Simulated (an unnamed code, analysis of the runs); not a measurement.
# Scatterers in a linear Tl chain, part 5 of 5

Aim: how strongly do single defects scatter electrons in this chain?

unnamed code; DFT PBE, plane waves, PAW; relaxation of a chain's period (the session's first sound run).

So far, conductance of the junction (G₀): step 7 (the open system, 12 atoms (run 2)) 2.12.

**10. The open system, 13 atoms**

This step: DFT PBE, plane waves, PAW; transmission of a junction in a chain (unnamed code).

The transmission is computed for this geometry in the same way.

The input, input.yaml:

```yaml
crystal:
  lattice:
    - [7.5, 0.0, 0.0]
    - [0.0, 7.5, 0.0]
    - [0.0, 0.0, 36.3228171773]
  atoms:
    - { symbol: Tl, position: [0.5, 0.5, 0.0] }
    - { symbol: Tl, position: [0.5, 0.5, 0.083333333] }
    - { symbol: Tl, position: [0.5, 0.5, 0.166666667] }
    - { symbol: Tl, position: [0.5, 0.5, 0.25] }
    - { symbol: Tl, position: [0.5, 0.3597126231, 0.3291028566] }
    - { symbol: Tl, position: [0.5, 0.4565348108, 0.4126258541] }
    - { symbol: Tl, position: [0.5, 0.2676131217, 0.4961235108] }
    - { symbol: Tl, position: [0.5, 0.275686727, 0.5865126361] }
    - { symbol: Tl, position: [0.5, 0.5, 0.666666667] }
    - { symbol: Tl, position: [0.5, 0.5, 0.75] }
    - { symbol: Tl, position: [0.5, 0.5, 0.833333333] }
    - { symbol: Tl, position: [0.5, 0.5, 0.916666667] }
    - { symbol: F, position: [0.5, 0.5010959652, 0.5405957918] }
kpoints:
  mp_grid: { grid: [1, 1, 4] }
scf:
  occupations: { method: fermi_dirac, width: 0.05 }
hamiltonian:
  xc: pbe
output:
  transmission:
    e_range: [-2, 2]
    de: 0.035
    kmesh: [1, 1]
    reduced_basis: true
    leads: [[11, 0]]
  dos: { projected: true, e_range: [-4, 3] }
  write_potential: true
  write_density: true
  volumetric_format: npy
```

Launch:

```bash
$ dft run input.yaml --threads 4 --pin off --max-ram 8192MiB --backend cpu --events-out ev --progress --plain --runs-dir out
```

Numbers of over 12 decimals in the logs are rounded to 6 here.

The log of the run:

```text
[...]
Crystal: 13 atoms, lattice volume = 2043.158 Å³
Basis set: ecut = 420 eV, 40017 PW (Γ)
Bands: 98, of which v1, the nominal top of the filled ones, is band 82 counted from 1 (81 counted from 0)
Symmetry: 2 space group operations
[...]
k-points: 3 of 4 (time reversal used)
[...]
SCF iter   1: F=—  HF=-138127.032716 eV  |F-HF|=—  |Δ(HF+E_count)|=         —  Δρ=1.93e-3  dr2=1.86e0  ethr=1.77e-3  ⟨swp⟩=5.0  Hψ=943  notcnv=0
[...]
SCF iter  13: F=-138126.948743 eV  HF=-138126.948743 eV  |F-HF|=3.97e-8  |Δ(HF+E_count)|=   1.22e-8  Δρ=9.45e-7  dr2=5.70e-8  ethr=6.13e-11  ⟨swp⟩=6.7  Hψ=629  notcnv=0
SCF 1 converged in 13 iterations: F = -138126.948743 eV  dr2 = 5.70e-8
[...]
transmission: 45 of 270 steps passed
transmission: 90 of 270 steps passed
[...]
transmission: 270 of 270 steps passed
[...]
SCF converged after 13 iterations
Free energy (F): -138126.948743 eV
[...]
Internal energy: -138126.699531 eV  (E = F + TS)
E sigma→0 (E₀):  -138126.824137 eV
Entropy (-TS):   -0.249212 eV (-19.170 meV/atom)
Fermi energy:    -0.616509 eV
[...]
--- Band table (eV) ---
  k-point 0: bands = [... 78 lower, -0.9459, -0.7281, -0.6730, -0.6214, -0.5758, -0.5233, -0.2376, -0.1998, ... 12 higher]
  k-point 1: bands = [... 78 lower, -0.7895, -0.7253, -0.6748, -0.6354, -0.5490, -0.4984, -0.2975, -0.2851, ... 12 higher]
  k-point 2: bands = [... 78 lower, -0.7219, -0.7193, -0.6854, -0.6472, -0.4712, -0.4569, -0.4226, -0.3257, ... 12 higher]
--- Transmission ---
  basis      : 497 plane waves across, 45 finite elements along
  points     : 1, standing for a mesh of 1 x 1
[...]
filled         : 0.6 meV over the level at which it is neutral
    channels       : 3.000000e0 a spin
[...]
junction   : crystal 0 to crystal 0, -1.51 to 31.78 Å
    transmission   : 1.119533e0 a spin
[...]
conductance    : 1.5283e14 S/m² at 300 K (1.5387e14 on every other energy)
[...]
resistance     : 4.1143e-3 Ω µm² beyond half of each lead's own
```

Wall time 51 s (4 threads of Arm Neoverse V2, shared host); peak memory 2.5 GiB; 3.1 min of CPU time.

Numbers from this step:

| Item | Value |
| --- | --- |
| energy at zero smearing | -138126.8241 eV |
| transmission at the energy nearest the Fermi level, one spin | 1.120 |
| step of the lead's Hamiltonian | 58.5 meV |
| conductance of the junction | 1.110 G₀ |

Table of transmission, one spin by energy, zero at the Fermi level:

energy (eV), transmission, one spin and a bar:
```
   -2.000       0.00 
   -1.790       0.00 
   -1.615       0.00 
   -1.405       0.00 
   -1.195       0.00 
   -0.985       0.11 #
   -0.810       0.23 ###
   -0.600       0.51 #######
   -0.390       0.95 #############
   -0.355       0.97 ##############
   -0.215       0.73 ##########
   -0.005       1.12 ################
    0.205       1.18 #################
    0.415       1.23 #################
    0.590       1.40 ####################
    0.800       1.72 ########################
    1.010       1.88 ##########################
    1.185       1.95 ###########################
    1.395       2.05 #############################
    1.605       2.13 ##############################
    1.640       2.14 ##############################
    1.815       1.84 ##########################
```

Table of open channels of the lead, one spin by energy, zero at the Fermi level:

energy (eV), open channels of the lead, one spin and a bar:
```
   -1.405       0.00 
   -1.195       1.00 ##########
   -0.985       1.00 ##########
   -0.810       1.00 ##########
   -0.600       1.00 ##########
   -0.390       1.00 ##########
   -0.215       1.00 ##########
   -0.005       3.00 ##############################
    0.205       3.00 ##############################
    0.415       3.00 ##############################
    0.590       3.00 ##############################
    0.800       3.00 ##############################
    1.010       3.00 ##############################
    1.185       3.00 ##############################
    1.395       3.00 ##############################
    1.605       3.00 ##############################
    1.815       3.00 ##############################
```

Projected DOS an atom over height of the atomic layer and energy from the Fermi level. Layers: Tl Tl Tl Tl Tl Tl Tl F Tl Tl Tl Tl Tl (hydrogen named only where alone); broadened by a Gaussian of 0.15 eV, since few k-points sample the long cell.

Values in states/eV, 22 rows by 13 columns, each cell a mean:
```
0.76 1.10 0.81 1.03 1.25 1.12 1.25 0.07 1.21 1.06 0.91 0.87 1.10
1.18 1.01 1.21 1.09 1.21 1.54 1.18 0.07 1.32 1.28 0.92 1.28 1.05
1.10 1.01 0.97 1.11 1.06 1.16 1.12 0.07 1.29 1.08 0.81 1.29 0.85
1.26 1.38 1.06 1.50 1.07 1.69 1.14 0.08 1.29 1.55 0.83 1.53 1.19
1.56 1.36 1.82 1.48 1.27 2.42 1.05 0.07 1.11 2.20 1.28 1.21 1.94
2.05 2.10 2.07 1.69 1.85 2.33 0.88 0.06 0.82 2.56 2.51 1.74 1.86
2.11 2.13 2.01 1.89 1.97 1.71 0.66 0.04 0.52 1.94 2.37 2.15 2.05
0.62 0.65 0.72 0.84 0.97 0.91 0.59 0.04 0.51 0.73 0.71 0.66 0.63
0.16 0.20 0.28 0.41 0.54 0.59 0.54 0.04 0.51 0.42 0.29 0.21 0.16
0.45 0.44 0.40 0.36 0.32 0.26 0.20 0.02 0.26 0.33 0.35 0.41 0.44
0.43 0.41 0.36 0.30 0.23 0.16 0.10 0.01 0.17 0.26 0.31 0.37 0.42
0.05 0.04 0.04 0.03 0.02 0.02 0.01 0.00 0.02 0.03 0.03 0.04 0.04
0.00 0.00 0.00 0.00 0.00 0.00 0.00 0.00 0.00 0.00 0.00 0.00 0.00
0.00 0.00 0.00 0.00 0.00 0.00 0.00 0.00 0.00 0.00 0.00 0.00 0.00
0.00 0.00 0.00 0.00 0.00 0.00 0.00 0.00 0.00 0.00 0.00 0.00 0.00
0.00 0.00 0.00 0.00 0.00 0.00 0.00 0.00 0.00 0.00 0.00 0.00 0.00
0.00 0.00 0.00 0.00 0.00 0.00 0.00 0.00 0.00 0.00 0.00 0.00 0.00
0.00 0.00 0.00 0.00 0.00 0.00 0.00 0.00 0.00 0.00 0.00 0.00 0.00
0.00 0.00 0.00 0.00 0.00 0.00 0.00 0.00 0.00 0.00 0.00 0.00 0.00
0.00 0.00 0.00 0.00 0.00 0.01 0.05 0.15 0.05 0.01 0.01 0.00 0.00
0.05 0.04 0.04 0.04 0.06 0.13 0.68 2.39 0.73 0.14 0.09 0.07 0.05
0.12 0.11 0.11 0.12 0.17 0.33 1.56 6.37 1.48 0.32 0.23 0.18 0.15
```
Columns: height of the atomic layer (Å) from 0 to 33.3 (not evenly spaced); rows upwards: energy from the Fermi level (eV) from -3.98 to 1.47.

The conductance is 1.11 G₀, with 3 channels a spin open in the lead. The lead's Hamiltonian steps by 58.5 meV, which the program calls too much for a lead. The largest term of the program's error estimate is 15 %.

**11. Conductance and thermopower from T(E), 13 atoms**

This step: Landauer integrals over the computed T(E), interpolated linearly between its energies (analysis of the runs above).

This step gave:

| Property | Result |
| --- | --- |
| conductance at 300 K, interpolated from T(E) | 1.108 G₀ |
| thermopower at 300 K | -9.279 μV/K |
| Lorenz number over L0 | 0.9462 |

T(E) held rigid; rough near sharp steps of T(E). Table of conductance at 300 K by shift of the leads' level:

```csv
shift of the leads' level (eV),conductance at 300 K (G₀)
-1.20,0.00837
-1.05,0.0725
-0.95,0.128
-0.80,0.242
-0.65,0.432
-0.50,0.730
-0.40,0.910
-0.25,0.817
-0.10,0.867
0.00,1.11
0.15,1.18
0.30,1.20
0.45,1.26
0.55,1.36
0.70,1.58
0.85,1.77
0.95,1.84
1.10,1.91
1.25,1.98
1.40,2.05
1.50,2.10
1.65,2.12
```

T(E) held rigid; rough near sharp steps of T(E). Thermopower at 300 K against shift of the leads' level:

```csv
shift of the leads' level (eV),thermopower at 300 K (μV/K)
-1.20,-205
-1.10,-72.3
-1.00,-40.9
-0.90,-32.0
-0.80,-29.2
-0.70,-28.2
-0.60,-26.7
-0.50,-21.2
-0.40,-8.53
-0.30,9.69
-0.20,12.2
-0.10,-26.9
0.00,-9.28
0.10,-1.44
0.20,-0.372
0.25,-0.817
0.35,-2.09
0.45,-4.16
0.55,-6.58
0.65,-7.50
0.75,-6.13
0.85,-3.90
0.95,-2.36
1.05,-1.73
1.15,-1.60
1.25,-1.67
1.35,-1.76
1.45,-1.66
1.55,-1.05
1.65,1.15
```

The two levels move by half the bias each and T(E) is held rigid. The current from the zero-bias T(E) by bias:

```
bias (V)  current from the zero-bias T(E) (μA)
   0.000                                     0
   0.100                                  8.53
   0.200                                  16.7
   0.300                                  24.3
   0.400                                  31.6
   0.500                                  39.2
   0.600                                  47.1
   0.700                                  55.4
   0.800                                  63.7
   0.900                                  71.9
   1.000                                  79.9
   1.100                                  87.7
   1.200                                  95.3
   1.300                                   103
   1.400                                   110
   1.500                                   118
   1.600                                   125
   1.700                                   133
   1.800                                   141
   1.900                                   148
   2.000                                   156
```

The thermopower is -9.28 μV/K. The Lorenz ratio is 0.95, where the Wiedemann-Franz law gives 1. Moving the level by up to 0.1 eV either way gives -27 to -1.4 μV/K.

**12. Results**

| Item | Value |
| --- | --- |
| conductance of the perfect wire | 2.99 G₀ |
| conductance, two Tl replaced by Si, 2 periods apart | 2.12 G₀ |
| thermopower, two Tl replaced by Si, 2 periods apart | -5.57 μV/K |
| conductance, F placed at the side, top site | 1.11 G₀ |
| thermopower, F placed at the side, top site | -9.28 μV/K |

The lowest conductance comes with F placed at the side, top site (1.11 G₀) and the highest with two Tl replaced by Si, 2 periods apart (2.12 G₀). With two Tl replaced by Si, 2 periods apart, 71 % of the conductance of that run's own lead (2.98 G₀) is left. With F placed at the side, top site, 37 % of the conductance of that run's own lead (2.99 G₀) is left. The transmission with one Tl replaced by Pd was not obtained (refused). Transport is coherent and elastic here: the atoms are frozen, so scattering by vibrations plays no part. With F placed at the side, top site several atoms of the wire itself moved far in the relaxation, so the changed stretch between the held leads may scatter as well as the defect. Adsorbates are named by the site where they were placed; the distances after each relaxation show where they ended. Spin-orbit coupling is left out, which matters for the bands of heavy atoms. No search over magnetic orders was made; another may lie lower. In 2 runs the program finds the step of the lead's Hamiltonian too large, so longer leads may change the transmission. One term of the program's error estimate for a conductance, of a junction or of the perfect wire, reaches 15 % in this session. The adsorbed F moved by 2.4 Å in the relaxation, so the site named is where it was put. A cell with an odd number of electrons ran without spin; a level of the scatterer near the Fermi level could split if spin were allowed. The lead's cell of one atom keeps the chain straight and evenly spaced; a zigzag or dimerised form may lie lower.

[Logs are printed without paths, hosts, clocks, repeated set-up lines and the standing remarks that a program may print on its own settings, such as how far it seeks lower states.]

[Hosts, paths, dates, database ids (printed as entryN), source tags and the programs' standing remarks are cut or masked in the printed files.]
